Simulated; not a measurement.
# Stack of 1T-SnS2 under CrSi2As4, upper layer turned by 180° in a perpendicular field

Wanted: the out-of-plane response of the stack of 1T-SnS2 under CrSi2As4, upper layer turned by 180°. A positive field points along +c.

Main program and level: unnamed code; plane-wave DFT, PBE+U-D3(BJ), built-in PAW.

Report form: the programs' logs are mostly left out.

### Step 1. Set-up

The cell holds 10 atoms: 2 S, 1 Sn, 4 As, 2 Si and 1 Cr. Its edges and angles: a = 3.665 Å, b = 3.665 Å, c = 57.423 Å, α = 90.0°, β = 90.0°, γ = 120.0°. Regions: layer 1: 1T-SnS2, 3 atoms (2 S and 1 Sn); layer 2: CrSi2As4, 7 atoms (4 As, 2 Si and 1 Cr). Vacuum lies along c.

### Step 2. Relaxation

The starting cell is a guess, so the in-plane lattice and the atoms are relaxed first, with the slab cut off from its images along the normal.

input.yaml

```yaml
crystal:
  lattice:
    - [3.665, 0.0, 0.0]
    - [-1.8325, 3.1739831049, 0.0]
    - [0.0, 0.0, 57.4231066259]
  atoms:
    - { symbol: S, position: [0.6666666667, 0.3333333333, 0.3848624935] }
    - { symbol: Sn, position: [0.0, 0.0, 0.4006676889] }
    - { symbol: S, position: [0.3333333333, 0.6666666667, 0.4164728843] }
    - { symbol: As, position: [0.3333333333, 0.6666666667, 0.4687166617] }
    - { symbol: Si, position: [0.0, 0.0, 0.4819860784] }
    - { symbol: As, position: [0.0, 0.0, 0.5208206196] }
    - { symbol: Cr, position: [0.3333333333, 0.6666666667, 0.5419270841], spin: 1.0 }
    - { symbol: As, position: [0.0, 0.0, 0.5630335486] }
    - { symbol: Si, position: [0.0, 0.0, 0.6018680898] }
    - { symbol: As, position: [0.3333333333, 0.6666666667, 0.6151375065] }
  periodic: [true, true, false]
magnetization:
  spin_polarized: true
kpoints:
  mp_grid: { grid: [12, 12, 1] }
hamiltonian:
  xc: pbe
  dispersion: d3bj
  hubbard: { sites: [{ species: Cr, l: d, u_eff: 2.0 }] }
scf:
  occupations: { method: fermi_dirac, width: 0.05 }
  convergence: { dr2_threshold: 1.0e-09 }
relax:
  f_tol: 0.004
  max_steps: 90
  cell: {}
output:
  write_potential: true
  write_density: true
  volumetric_format: npy
```

Launch:

```sh
dft run input.yaml --threads 4 --pin off --max-ram 12288MiB --backend cpu --events-out ev --progress --plain --runs-dir out
```

Wall time 20 min (4 threads of Intel Xeon Platinum 8488C (Sapphire Rapids), shared host); peak memory 2.6 GiB.

Step by step:

| step | energy less that of the first step (eV) | largest force component (eV/Å) | volume (Å³) |
| --- | --- | --- | --- |
| 1 | 0.0000 | 6.4909 | 667.98 |
| 2 | -2.7342 | 3.7423 | 690.18 |
| 3 | -3.7823 | 2.3609 | 691.10 |
| 4 | -4.4304 | 1.8011 | 688.82 |
| 5 | -4.8944 | 0.9504 | 687.09 |
| 6 | -5.3198 | 0.9965 | 681.39 |
| 7 | -5.6326 | 0.4786 | 672.98 |
| 8 | -5.8625 | 0.2808 | 665.85 |
| 9 | -5.9899 | 0.1323 | 661.09 |
| 10 | -6.0441 | 0.0569 | 657.91 |
| 11 | -6.0514 | 0.2112 | 656.08 |
| 12 | -6.0543 | 0.0059 | 656.10 |
| 13 | -6.0544 | 0.0007 | 656.25 |
| 14* | -6.0537 | 0.0007 | 656.25 |
| 14* | -6.0537 | 0.0007 | 656.25 |

Relaxation steps marked * repeat the geometry before them on a plane-wave basis chosen anew for their cell, so energy and pressure can jump there.

The run keeps the 6 symmetry operations that it works with, so distortions that break them were not tested.

| cell as run | before | after | change |
| --- | --- | --- | --- |
| a (Å) | 3.665 | 3.633 | -0.9 % |
| b (Å) | 3.665 | 3.633 | -0.9 % |

The atoms that moved most (Å, along periodic axes as changes of fractional coordinates times the final cell, across vacuum about the mean position):

| atom | dx | dy | dz | length |
| --- | --- | --- | --- | --- |
| S1 | 0.000 | 0.000 | -1.940 | 1.940 |
| Sn2 | 0.000 | 0.000 | -1.354 | 1.354 |
| As10 | 0.000 | 0.000 | 1.242 | 1.242 |
| Si9 | 0.000 | 0.000 | 0.895 | 0.895 |
| As8 | 0.000 | 0.000 | 0.779 | 0.779 |
| S3 | 0.000 | 0.000 | -0.763 | 0.763 |
| Cr7 | 0.000 | 0.000 | 0.580 | 0.580 |
| As6 | 0.000 | 0.000 | 0.380 | 0.380 |

This step gave:

| Item | Value |
| --- | --- |
| energy at zero smearing | -31905.2991 eV |
| total moment | 2.212 μB |

Site moment by atom:

| atom | site moment (μB) |
| --- | --- |
| S1 | 0.00 |
| Sn2 | 0.00 |
| S3 | 0.00 |
| As4 | -0.02 |
| Si5 | 0.00 |
| As6 | -0.19 |
| Cr7 | 2.72 |
| As8 | -0.19 |
| Si9 | 0.00 |
| As10 | -0.02 |

The lattice constant a goes from 3.665 to 3.633 Å.

### Step 3. Atoms held, field 0

A sawtooth potential applies the field, turning back in the middle of the vacuum. With the dipole correction the typed value is the field outside the slab. The induced dipole is small, so the SCF threshold is tight.

The cell differs from the one that the last finished run ended in (c 57.423 → 34.405 Å).

input.yaml

```yaml
crystal:
  lattice:
    - [3.6326792017, 0.0, 0.0]
    - [-1.8163396009, 3.1459924725, 0.0]
    - [0.0, 0.0, 34.4051489544]
  atoms:
    - { symbol: S, position: [0.6666666667, 0.3333333333, 0.2615887527] }
    - { symbol: Sn, position: [0.0, 0.0, 0.3050227324] }
    - { symbol: S, position: [0.3333333333, 0.6666666667, 0.3485595514] }
    - { symbol: As, position: [0.3333333333, 0.6666666667, 0.4555646597], spin: -0.02 }
    - { symbol: Si, position: [0.0, 0.0, 0.4877358325] }
    - { symbol: As, position: [0.0, 0.0, 0.5559421502], spin: -0.19 }
    - { symbol: Cr, position: [0.3333333333, 0.6666666667, 0.5969880739], spin: 2.72 }
    - { symbol: As, position: [0.0, 0.0, 0.6380006551], spin: -0.19 }
    - { symbol: Si, position: [0.0, 0.0, 0.7061901163] }
    - { symbol: As, position: [0.3333333333, 0.6666666667, 0.7384112473], spin: -0.02 }
magnetization:
  spin_polarized: true
kpoints:
  mp_grid: { grid: [18, 18, 1] }
  band_path:
    path: [[0, 0, 0], [0.5, 0, 0], [0.33333333, 0.33333333, 0], [0, 0, 0]]
    npoints: 16
hamiltonian:
  xc: pbe
  dispersion: d3bj
  hubbard: { sites: [{ species: Cr, l: d, u_eff: 2.0 }] }
scf:
  occupations: { method: fermi_dirac, width: 0.02585 }
  convergence: { dr2_threshold: 1.0e-10 }
efield:
  axis: 3
  dipole_correction: true
  ramp_position: 0.97
  ramp_width: 0.06
  amplitude: 0
output:
  dos: { projected: true, e_range: [-6, 5] }
  bader: true
  write_potential: true
  write_density: true
  volumetric_format: npy
  elf: true
```

It took 2.2 min on 4 threads; peak memory 2.7 GiB; 8.6 min of CPU time.

Numbers from this step:

| Property | Result |
| --- | --- |
| energy at zero smearing | -31905.3028 eV |
| total moment | 2.197 μB |
| work function, upper face | 4.946 eV |
| work function, lower face | 5.189 eV |
| dipole along the normal | 0.01535 e·Å |
| step between the vacuum levels | -0.2430 eV |

Running mean over a fixed 2.7 Å (it still follows the layers) of the planar mean; the ramp of the sawtooth is left out. Electron's electrostatic potential energy less the Fermi level against z:

| z (Å) | electron's electrostatic potential energy less the Fermi level (eV) |
| --- | --- |
| 4 | 5.19 |
| 5 | 5.19 |
| 6 | 5.16 |
| 7 | 4.54 |
| 8 | 0.908 |
| 9 | -2.83 |
| 10 | -4.95 |
| 11 | -4.94 |
| 12 | -2.85 |
| 13 | 0.695 |
| 14 | 2.61 |
| 15 | -0.341 |
| 16 | -4.80 |
| 17 | -4.22 |
| 18 | -2.21 |
| 19 | -2.03 |
| 20 | -4.69 |
| 21 | -4.77 |
| 22 | -2.28 |
| 23 | -2.02 |
| 24 | -4.17 |
| 25 | -4.94 |
| 26 | -0.739 |
| 27 | 2.99 |
| 28 | 4.77 |
| 29 | 4.94 |
| 30 | 4.95 |
| 31 | 4.95 |

The density of states has structure finer than the step of the table below, so its rows give means over 0.2 eV, whole bins alone (the curve runs from -6 to 1.99 eV). Peaks (eV: height): total -3.90: 9.37, -2.50: 15.6, -2.22: 13.6, -2.11: 12.0, -1.95: 14.5, -1.81: 16.1, -0.93: 12.4; up -3.90: 6.74, -3.30: 5.61, -2.53: 8.10, -2.22: 10.2, -2.11: 7.22, -1.95: 11.2, -1.84: 10.5; down -4.73: 5.89, -3.66: 5.79, -2.50: 9.39, -2.42: 6.14, -2.25: 6.79, -1.81: 8.28, -0.93: 10.8.

Table of density of states by energy, zero at the Fermi level; means over each step; values in states/eV a cell:

| energy (eV) | total | up | down |
| --- | --- | --- | --- |
| -5.8 | 1.78 | 0.891 | 0.893 |
| -5.6 | 2.09 | 1.05 | 1.05 |
| -5.4 | 2.60 | 1.29 | 1.31 |
| -5.2 | 2.39 | 1.15 | 1.24 |
| -5.0 | 1.72 | 1.02 | 0.702 |
| -4.8 | 6.11 | 3.61 | 2.50 |
| -4.6 | 5.36 | 2.52 | 2.84 |
| -4.4 | 4.55 | 2.33 | 2.22 |
| -4.2 | 4.75 | 2.12 | 2.63 |
| -4.0 | 5.33 | 3.15 | 2.18 |
| -3.8 | 8.29 | 4.15 | 4.14 |
| -3.6 | 6.28 | 2.89 | 3.38 |
| -3.4 | 4.76 | 2.85 | 1.91 |
| -3.2 | 5.18 | 2.53 | 2.64 |
| -3.0 | 5.11 | 2.61 | 2.50 |
| -2.8 | 5.71 | 3.57 | 2.14 |
| -2.6 | 10.3 | 6.07 | 4.21 |
| -2.4 | 11.0 | 5.65 | 5.39 |
| -2.2 | 11.3 | 6.59 | 4.68 |
| -2.0 | 10.1 | 5.84 | 4.22 |
| -1.8 | 13.1 | 8.22 | 4.86 |
| -1.6 | 7.73 | 4.87 | 2.86 |
| -1.4 | 5.61 | 3.36 | 2.25 |
| -1.2 | 3.80 | 1.87 | 1.92 |
| -1.0 | 5.88 | 1.91 | 3.97 |
| -0.8 | 5.30 | 1.36 | 3.94 |
| -0.6 | 3.32 | 1.21 | 2.11 |
| -0.4 | 1.65 | 0.941 | 0.707 |
| -0.2 | 1.34 | 0.882 | 0.457 |
| 0.0 | 1.52 | 1.03 | 0.491 |
| 0.2 | 1.75 | 1.06 | 0.689 |
| 0.4 | 1.37 | 0.976 | 0.395 |
| 0.6 | 1.47 | 1.00 | 0.465 |
| 0.8 | 2.30 | 1.70 | 0.601 |
| 1.0 | 4.81 | 3.08 | 1.73 |
| 1.2 | 4.82 | 3.30 | 1.53 |
| 1.4 | 3.59 | 1.88 | 1.72 |
| 1.6 | 3.60 | 1.57 | 2.02 |
| 1.8 | 4.00 | 1.60 | 2.40 |

Projected DOS per atom over height of the atomic layer and energy from the Fermi level. Layers: S Sn S As Si As Cr As Si As from below.

Ten even steps from '_' (0.00 states/eV) to '@' (2.71 states/eV), each cell a mean:
```
______......--......
......______::______
::::::____..--..____
......______..______
__..________________
__________......____
__________..::..____
______::__==----__..
______::__------__::
..__..--..::==::..--
**__**--..--@@--..==
%%__##--..::##::..--
++__++--::--++--::--
..__..::....--....::
::__::::....::....::
==::==::..::......::
--..--....::..::....
::..::....::..::....
........::::..::::..
......______________
::::::______________
......______________
```
Columns: height of the atomic layer (Å) from 9 to 25.4 (not evenly spaced); rows upwards: energy from the Fermi level (eV) from -5.96 to 1.96.

Projected DOS per atom, spin up over height of the atomic layer and energy from the Fermi level. Layers: S Sn S As Si As Cr As Si As from below.

Values in states/eV, 22 rows by 10 columns, each cell a mean:
```
0.01 0.02 0.01 0.18 0.23 0.25 0.21 0.25 0.24 0.18
0.16 0.24 0.16 0.12 0.11 0.24 0.24 0.24 0.11 0.12
0.31 0.40 0.31 0.18 0.10 0.43 0.78 0.42 0.11 0.19
0.15 0.21 0.15 0.04 0.04 0.19 0.31 0.19 0.03 0.04
0.10 0.14 0.10 0.02 0.01 0.17 0.20 0.17 0.00 0.02
0.04 0.06 0.04 0.04 0.01 0.22 0.32 0.22 0.01 0.03
0.00 0.00 0.00 0.04 0.02 0.17 0.47 0.17 0.02 0.04
0.01 0.00 0.01 0.20 0.07 0.20 0.40 0.19 0.07 0.17
0.02 0.00 0.02 0.33 0.12 0.24 0.55 0.21 0.11 0.27
0.23 0.01 0.25 0.54 0.18 0.23 1.07 0.28 0.16 0.45
0.87 0.03 0.90 0.47 0.24 0.52 2.54 0.54 0.27 0.73
1.12 0.07 1.03 0.41 0.26 0.35 1.78 0.35 0.26 0.45
0.80 0.08 0.72 0.53 0.33 0.43 1.43 0.42 0.34 0.49
0.26 0.09 0.25 0.33 0.26 0.26 0.81 0.26 0.26 0.32
0.29 0.13 0.29 0.30 0.22 0.24 0.55 0.24 0.22 0.29
0.58 0.28 0.60 0.25 0.22 0.20 0.38 0.19 0.22 0.25
0.42 0.26 0.45 0.25 0.22 0.33 0.39 0.35 0.22 0.22
0.28 0.20 0.30 0.15 0.17 0.31 0.25 0.31 0.17 0.15
0.25 0.19 0.26 0.27 0.33 0.43 0.32 0.43 0.33 0.27
0.20 0.16 0.21 0.11 0.09 0.08 0.02 0.08 0.09 0.11
0.31 0.29 0.32 0.06 0.05 0.02 0.01 0.02 0.05 0.06
0.18 0.19 0.18 0.05 0.04 0.01 0.01 0.01 0.04 0.05
```
Columns: height of the atomic layer (Å) from 9 to 25.4 (not evenly spaced); rows upwards: energy from the Fermi level (eV) from -5.96 to 1.96.

Projected DOS per atom, spin down over height of the atomic layer and energy from the Fermi level. Layers: S Sn S As Si As Cr As Si As from below.

Values in states/eV, 22 rows by 10 columns, each cell a mean:
```
0.01 0.01 0.01 0.21 0.27 0.04 0.80 0.04 0.28 0.22
0.18 0.25 0.17 0.09 0.14 0.03 0.50 0.03 0.14 0.10
0.30 0.39 0.30 0.05 0.07 0.02 0.25 0.02 0.07 0.05
0.15 0.21 0.15 0.00 0.00 0.00 0.00 0.00 0.00 0.00
0.11 0.15 0.11 0.01 0.00 0.02 0.05 0.02 0.00 0.00
0.04 0.05 0.04 0.01 0.00 0.09 0.18 0.09 0.00 0.01
0.00 0.00 0.00 0.04 0.01 0.18 0.27 0.18 0.01 0.04
0.02 0.00 0.02 0.37 0.06 0.90 0.68 0.86 0.06 0.32
0.02 0.00 0.03 0.43 0.13 0.60 0.38 0.60 0.12 0.37
0.20 0.01 0.22 0.43 0.18 0.36 0.22 0.39 0.15 0.42
0.90 0.03 0.93 0.37 0.21 0.34 0.17 0.38 0.22 0.59
1.11 0.07 1.01 0.49 0.25 0.43 0.15 0.41 0.26 0.48
0.77 0.08 0.71 0.47 0.36 0.53 0.18 0.52 0.37 0.46
0.27 0.08 0.26 0.35 0.22 0.27 0.08 0.26 0.22 0.33
0.29 0.13 0.29 0.29 0.22 0.23 0.09 0.23 0.22 0.29
0.57 0.28 0.58 0.32 0.28 0.34 0.14 0.34 0.28 0.32
0.43 0.26 0.47 0.21 0.18 0.28 0.10 0.29 0.19 0.19
0.30 0.22 0.32 0.18 0.21 0.35 0.11 0.35 0.21 0.17
0.23 0.18 0.24 0.26 0.31 0.33 0.05 0.33 0.31 0.25
0.20 0.16 0.20 0.10 0.08 0.05 0.00 0.05 0.08 0.09
0.31 0.29 0.32 0.06 0.05 0.03 0.00 0.03 0.05 0.06
0.18 0.19 0.18 0.05 0.05 0.02 0.00 0.01 0.04 0.05
```
Columns: height of the atomic layer (Å) from 9 to 25.4 (not evenly spaced); rows upwards: energy from the Fermi level (eV) from -5.96 to 1.96.

Deep bands are left out, so band numbers here count from the lowest band kept and differ from the log's. Electronic bands along the path, in eV, zero at the Fermi level; # counts the bands kept:

| point | up #18 | up #20 | up #21 | up #22 | down #15 | down #17 | down #18 | down #19 |
| --- | --- | --- | --- | --- | --- | --- | --- | --- |
| Γ | -0.65 | 1.04 | 2.24 | 2.24 | -0.43 | 0.30 | 0.30 | 1.01 |
| halfway | -1.59 | 0.25 | 1.08 | 1.20 | -1.52 | -0.58 | -0.38 | 1.09 |
| M | -1.71 | -1.10 | 0.00 | 0.01 | -1.81 | -0.90 | -0.65 | 0.01 |
| halfway | -1.72 | -1.23 | -0.54 | 0.74 | -2.01 | -1.51 | -0.97 | 0.75 |
| K | -1.58 | -0.84 | -0.63 | 0.69 | -2.32 | -1.51 | -0.91 | 1.06 |
| halfway | -1.63 | 0.12 | 0.45 | 1.17 | -1.63 | -0.86 | -0.74 | 1.39 |
| Γ | -0.65 | 1.04 | 2.24 | 2.24 | -0.43 | 0.30 | 0.30 | 1.01 |

Site moment by atom:

| atom | site moment (μB) |
| --- | --- |
| S1 | 0.00 |
| Sn2 | 0.00 |
| S3 | 0.00 |
| As4 | -0.02 |
| Si5 | 0.00 |
| As6 | -0.19 |
| Cr7 | 2.71 |
| As8 | -0.19 |
| Si9 | 0.00 |
| As10 | -0.02 |

Spin density in the ca plane at fractional y = 1.000, with atoms of Sn and Si and As within 0.2 Å of it.

Values in units of 1e-2 e/Å³, 5 rows by 16 columns, each cell a mean:
```
 0.0  0.0  0.0  0.0  0.0  0.0  0.0  0.0  0.0 -0.1 -1.9 -3.3 -0.7 -3.3 -2.0 -0.1
 0.0  0.0  0.0  0.0  0.0  0.0 -0.1 -0.1 -0.1 -0.1 -1.9 -1.6  5.3 -0.9 -2.1 -0.2
 0.0  0.0  0.0  0.0  0.0  0.0 -0.1 -0.2 -0.1  0.0 -0.6  1.1 10.0  1.8 -0.7 -0.1
 0.0  0.0  0.0  0.0  0.0  0.0 -0.1 -0.1  0.0 -0.1 -2.5 -3.1  3.2 -2.5 -2.9 -0.3
 0.0  0.0  0.0  0.0  0.0  0.0  0.0  0.0  0.0  0.0 -1.0 -1.7 -1.3 -2.1 -0.8  0.0
```
Columns run along c (16.0 Å, from fractional 0.24 to 0.70 of the cell), rows up along a (3.6 Å). Atoms in or near the plane, at fractional coordinates: Sn at (0.31, 0.00), Si at (0.49, 0.00), As at (0.56, 0.00), As at (0.64, 0.00).

Electrostatic potential energy in the ca plane at fractional y = 1.000, with atoms of Sn and Si and As within 0.2 Å of it. With pseudopotentials it is smooth inside the atoms' cores, unlike the true potential.

Values in eV, 5 rows by 16 columns, each cell a mean:
```
  3   7   7   5 -18 -31  -6  -4  -5  -6  -4  -6 -33 -14   5   7
  3   6   7   3  -1   0   4  -1   1   1  -1   4   0   0   4   7
  1   6   6   1  -1   4   6   5   0   1   5   6   4  -1   2   7
  4   7   7   4  -3  -5   2  -6   0   0  -5   2  -6  -2   4   7
  3   7   7   5 -23 -37  -8   2  -6  -6   1  -8 -40 -19   5   7
```
Columns run along c (16.0 Å, from fractional 0.34 to 0.81 of the cell; values clipped at the 3rd and 97th percentile), rows up along a (3.6 Å). Atoms in or near the plane, at fractional coordinates: Si at (0.49, 0.00), As at (0.56, 0.00), As at (0.64, 0.00), Si at (0.71, 0.00).

Valence density in the ca plane at fractional y = 1.000, with atoms of Sn and Si and As within 0.2 Å of it. It is the smooth field of the valence electrons, not physical close to the nuclei.

Values in e/Å³, 5 rows by 16 columns, each cell a mean:
```
 0  0  0  0  0  0  1  7  1  1  7  1  0  0  0  0
 0  0  0  0  0  0  0  0  0  0  0  0  0  0  0  0
 0  0  0  0  0  0  0  0  0  0  0  0  0  0  0  0
 0  0  0  0  0  0  0  1  0  0  1  0  0  0  0  0
 0  0  0  0  0  0  1 13  1  1 12  1  0  0  0  0
```
Columns run along c (16.0 Å, from fractional 0.34 to 0.81 of the cell), rows up along a (3.6 Å). Atoms in or near the plane, at fractional coordinates: Si at (0.49, 0.00), As at (0.56, 0.00), As at (0.64, 0.00), Si at (0.71, 0.00).

The work function of the upper face is 4.95 eV.

### Step 4. Single point, field 0.1 V/Å

input.yaml, as its differences from that of step 3:

```diff
@@ -33,8 +33,6 @@
   dipole_correction: true
-  ramp_position: 0.97
-  ramp_width: 0.06
-  amplitude: 0
+  ramp_position: 0.9677
+  ramp_width: 0.0686
+  amplitude: 0.1
 output:
-  dos: { projected: true, e_range: [-6, 5] }
-  bader: true
   write_potential: true
@@ -42,2 +40 @@
   volumetric_format: npy
-  elf: true
```

The job ended after 2 min (4 threads; peak memory 2.7 GiB; 7.7 min of CPU time).

The dipole is 0.130 e·Å, 0.115 e·Å from its value without field.

### Step 5. Atoms held, field -0.1 V/Å

input.yaml, as its differences from that of step 4:

```diff
@@ -35,3 +35,3 @@
   ramp_width: 0.0686
-  amplitude: 0.1
+  amplitude: -0.1
 output:
```

Run time: 1.9 min. Hardware: 4 threads; peak memory 2.7 GiB; 7.4 min of CPU time.

The dipole is -0.0993 e·Å, -0.115 e·Å from its value without field.

### Step 6. Single point, field 0.5 V/Å

input.yaml, as its differences from that of step 5:

```diff
@@ -33,5 +33,5 @@
   dipole_correction: true
-  ramp_position: 0.9677
-  ramp_width: 0.0686
-  amplitude: -0.1
+  ramp_position: 0.9203
+  ramp_width: 0.1635
+  amplitude: 0.5
 output:
```

Elapsed: 2 min, on 4 threads; peak memory 2.7 GiB.

The dipole is 0.592 e·Å, 0.577 e·Å from its value without field.

### Step 7. Single point, field -0.3 V/Å

input.yaml, as its differences from that of step 6:

```diff
@@ -33,6 +33,8 @@
   dipole_correction: true
-  ramp_position: 0.9203
-  ramp_width: 0.1635
-  amplitude: 0.5
+  ramp_position: 0.9657
+  ramp_width: 0.0728
+  amplitude: -0.3
 output:
+  dos: { projected: true, e_range: [-6, 5] }
+  bader: true
   write_potential: true
@@ -40 +42,2 @@
   volumetric_format: npy
+  elf: true
```

It took 2.2 min on 4 threads; peak memory 2.7 GiB; 8.8 min of CPU time.

The dipole is -0.320 e·Å, -0.336 e·Å from its value without field.

(Part 1 of 2 ends here.)

[Logs are printed without paths, hosts, clocks, repeated set-up lines and the standing remarks that a program may print on its own settings, such as how far it seeks lower states.]

[Hosts, paths, dates, database ids (printed as entryN), source tags and the programs' standing remarks are cut or masked in the printed files.]

[Maps of the electrostatic potential energy from the program leave out the sawtooth potential of an applied field or a dipole correction, so their vacuum need not be flat; planar profiles and work functions include it.]
